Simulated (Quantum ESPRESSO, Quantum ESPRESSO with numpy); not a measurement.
# Mg2SO (invented, alpha-NaFeO2 type): deformation potentials from strained cells, part 2 of 2

What does a small strain do to the gap and valleys of Mg2SO (invented, alpha-NaFeO2 type)? The cell was relaxed beforehand at this level; its volume lies 6.1 % over that of the starting entry.

Quantum ESPRESSO 7.5; DFT PBE, scalar-relativistic, plane waves, GBRV ultrasoft pseudopotentials.

So far. Step 2 (Ground state): At this level the gap is 0.97 eV on the k-mesh of the self-consistent run, which can miss the band edges. Step 3 (Curvature at the band edges): The refined gap is 0.966 eV, within a few meV of the value on the ground-state mesh.

### 13. Strained cell: along z, +1 %

The input, bands.in:

```
&control
  verbosity = 'high'
   calculation = 'bands'
   prefix = 'x'
   outdir = './tmp'
   pseudo_dir = './pseudo'
/
&system
  nbnd = 24
   ibrav = 0
   nat = 4
   ntyp = 3
   ecutwfc = 45.0
   ecutrho = 270.0
   occupations = 'fixed'
/
&electrons
  diago_full_acc = .true.
  diago_thr_init = 1.0d-9
   conv_thr = 1.0d-10
   mixing_beta = 0.7
   electron_maxstep = 100
/
ATOMIC_SPECIES
 O      15.9990  O.upf
 S      32.0600  S.upf
 Mg     24.3050  Mg.upf
CELL_PARAMETERS angstrom
     1.682589007    0.971443216    5.600659462
    -1.682589007    0.971443216    5.600659462
     0.000000000   -1.942886432    5.600659462
ATOMIC_POSITIONS crystal
 O      0.000000000   0.000000000   0.000000000
 S      0.500000000   0.500000000   0.500000000
 Mg     0.261386502   0.261386502   0.261386502
 Mg     0.738613498   0.738613498   0.738613498
K_POINTS crystal
 2
   0.000000000  0.000000000  0.000000000 1
   0.000000000  0.000000000  0.000000000 1
```

On the command line:

```bash
$ OMP_NUM_THREADS=1 mpirun -n 4 pw.x -nk 4 -in bands.in > bands.out
```

The job ended after 2.2 s (4 MPI ranks of Arm Neoverse V1, shared host; peak memory 0.14 GiB).

From the highest filled level of the list; bands 1 to 16 are filled. Levels at the listed points:

```csv
k1,k2,k3,band 14 (eV),band 15 (eV),band 16 (eV),band 17 (eV),band 18 (eV),band 19 (eV)
0,0,0,-1.688,0,0,0.873,5.838,8.291
0,0,0,-1.688,0,0,0.873,5.838,8.291
```

### 14. Ground state of the strained cell: along z, -1 %

The cell differs from the one that the last finished run ended in (a 5.928 → 5.823 Å, b 5.928 → 5.823 Å, c 5.928 → 5.823 Å, α 33.0 → 33.6°, β 33.0 → 33.6°, γ 33.0 → 33.6°).

The input, relax.in:

```
&control
   calculation = 'relax'
   prefix = 'x'
   outdir = './tmp'
   pseudo_dir = './pseudo'
   tprnfor = .true.
   tstress = .true.
   forc_conv_thr = 1.5d-04
   etot_conv_thr = 1.0d-06
   nstep = 40
/
&system
   ibrav = 0
   nat = 4
   ntyp = 3
   ecutwfc = 45.0
   ecutrho = 270.0
   occupations = 'fixed'
   nbnd = 18
/
&electrons
   conv_thr = 1.0d-10
   mixing_beta = 0.7
   electron_maxstep = 100
/
&ions
/
ATOMIC_SPECIES
 O      15.9990  O.upf
 S      32.0600  S.upf
 Mg     24.3050  Mg.upf
CELL_PARAMETERS angstrom
     1.682589007    0.971443216    5.489755314
    -1.682589007    0.971443216    5.489755314
     0.000000000   -1.942886432    5.489755314
ATOMIC_POSITIONS crystal
 O      0.000000000   0.000000000   0.000000000
 S      0.500000000   0.500000000   0.500000000
 Mg     0.261461713   0.261461713   0.261461713
 Mg     0.738538287   0.738538287   0.738538287
K_POINTS automatic
 6 6 6 0 0 0
```

On the command line:

```bash
$ OMP_NUM_THREADS=1 mpirun -n 4 pw.x -nk 4 -in relax.in > relax.out
```

The job ended after 43 s (4 MPI ranks; peak memory 0.14 GiB; 2.9 min of CPU time).

### 15. Strained cell: along z, -1 %

bands.in, as its differences from that of step 13:

```diff
@@ -28,5 +28,5 @@
 CELL_PARAMETERS angstrom
-     1.682589007    0.971443216    5.600659462
-    -1.682589007    0.971443216    5.600659462
-     0.000000000   -1.942886432    5.600659462
+     1.682589007    0.971443216    5.489755314
+    -1.682589007    0.971443216    5.489755314
+     0.000000000   -1.942886432    5.489755314
 ATOMIC_POSITIONS crystal
@@ -34,4 +34,4 @@
  S      0.500000000   0.500000000   0.500000000
- Mg     0.261386502   0.261386502   0.261386502
- Mg     0.738613498   0.738613498   0.738613498
+ Mg     0.261532835   0.261532835   0.261532835
+ Mg     0.738467165   0.738467165   0.738467165
 K_POINTS crystal
```

On the command line:

```bash
$ OMP_NUM_THREADS=1 mpirun -n 4 pw.x -nk 4 -in bands.in > bands.out
```

Run time: 2.3 s. Hardware: 4 MPI ranks; peak memory 0.14 GiB; 8.9 s of CPU time.

From the highest filled level of the list; bands 1 to 16 are filled. Levels at the listed points:

```csv
k1,k2,k3,band 14 (eV),band 15 (eV),band 16 (eV),band 17 (eV),band 18 (eV),band 19 (eV)
0,0,0,-1.496,0,0,1.055,5.892,8.264
0,0,0,-1.496,0,0,1.055,5.892,8.264
```

### 16. Deformation potentials

Levels of different cells share no zero. Differences between bands need none; single edges are taken against the potential at the nuclei and a deep semicore band.

This step: DFT PBE, scalar-relativistic, plane waves, GBRV ultrasoft pseudopotentials (Quantum ESPRESSO with numpy post-processing).

Numbers from this step:

| Item | Value |
| --- | --- |
| modulus for uniform scaling (Voigt) | 98 GPa |
| conduction volume potential | -1.569 eV, from the deepest semicore band |
| valence volume potential | 0.188 eV, from the deepest semicore band |
| longitudinal constants | 165.2, 165.2, 205.5 GPa, along x, y and z of the run's Cartesian frame, ions relaxed |
| effective acoustic potentials | 1.68, 6.45 eV, electrons and holes, as the scattering model takes them: the volume part, with a shear part where a uniaxial potential or b and d were obtained; below cubic symmetry the r.m.s. over the strain directions that were run, each counted once |
| bulk modulus | 98 GPa |
| volume deformation potential of the gap | -1.758 eV, dE_gap/dlnV |
| pressure coefficient of the gap | 16.8 meV/GPa |

Central differences at +-0.01; hydro per unit volume strain; mean over a degenerate set; potential at the nuclei: smooth potential under a Gaussian of 0.2 Å, mean over atoms; neither reference gives absolute potentials. Deformation, by row:

```csv
strain,band,point,kx (Å⁻¹),ky (Å⁻¹),kz (Å⁻¹),"dE/d(strain), from the electrostatic potential at the nuclei (eV)",the same from the deepest semicore band (eV),lowest branch less the mean (eV),highest branch less the mean (eV)
hydro,conduction,Γ,0,0,0,-2.755,-1.569,-,-
hydro,valence,Γ,0,0,0,-0.997,0.188,0,0
xx,conduction,Γ,0,0,0,-2.548,-1.368,-,-
xx,valence,Γ,0,0,0,-4.518,-3.337,-4.537,4.537
zz,conduction,Γ,0,0,0,-3.125,-1.935,-,-
zz,valence,Γ,0,0,0,5.983,7.173,0,0
```

One per cent more volume, by uniform scaling, moves the gap of 0.97 eV by -18 meV.

### 17. Results

```json
{
  "modulus for uniform scaling (Voigt)": "98 GPa",
  "conduction volume potential": "-1.569 eV, from the deepest semicore band",
  "valence volume potential": "0.188 eV, from the deepest semicore band",
  "longitudinal constants": "165.2, 165.2, 205.5 GPa, along x, y and z of the run's Cartesian frame, ions relaxed",
  "effective acoustic potentials": "1.68, 6.45 eV, electrons and holes, as the scattering model takes them: the volume part, with a shear part where a uniaxial potential or b and d were obtained; below cubic symmetry the r.m.s. over the strain directions that were run, each counted once",
  "bulk modulus": "98 GPa",
  "volume deformation potential of the gap": "-1.758 eV, dE_gap/dlnV",
  "pressure coefficient of the gap": "16.8 meV/GPa"
}
```

The gap changes by -1.76 eV per unit of uniform volume strain, and by 17 meV per GPa of hydrostatic pressure. Uniform shrinking of the cell opens the gap. Differences between bands need no reference. Shifts of a single edge depend on the reference, and neither one used here is absolute. The structure was built on a prototype and is not known to exist; its stability against other structures was not tested. Below cubic symmetry pressure strains the axes unequally, so the pressure coefficient is built from the potentials along the axes and differs from −a/B.

[Launcher and loader lines and one remark on files are left out of these logs.]

[Logs are printed without paths, hosts, clocks, repeated set-up lines and the standing remarks that a program may print on its own settings, such as how far it seeks lower states.]

[Hosts, paths, dates, database ids (printed as entryN), source tags and the programs' standing remarks are cut or masked in the printed files.]
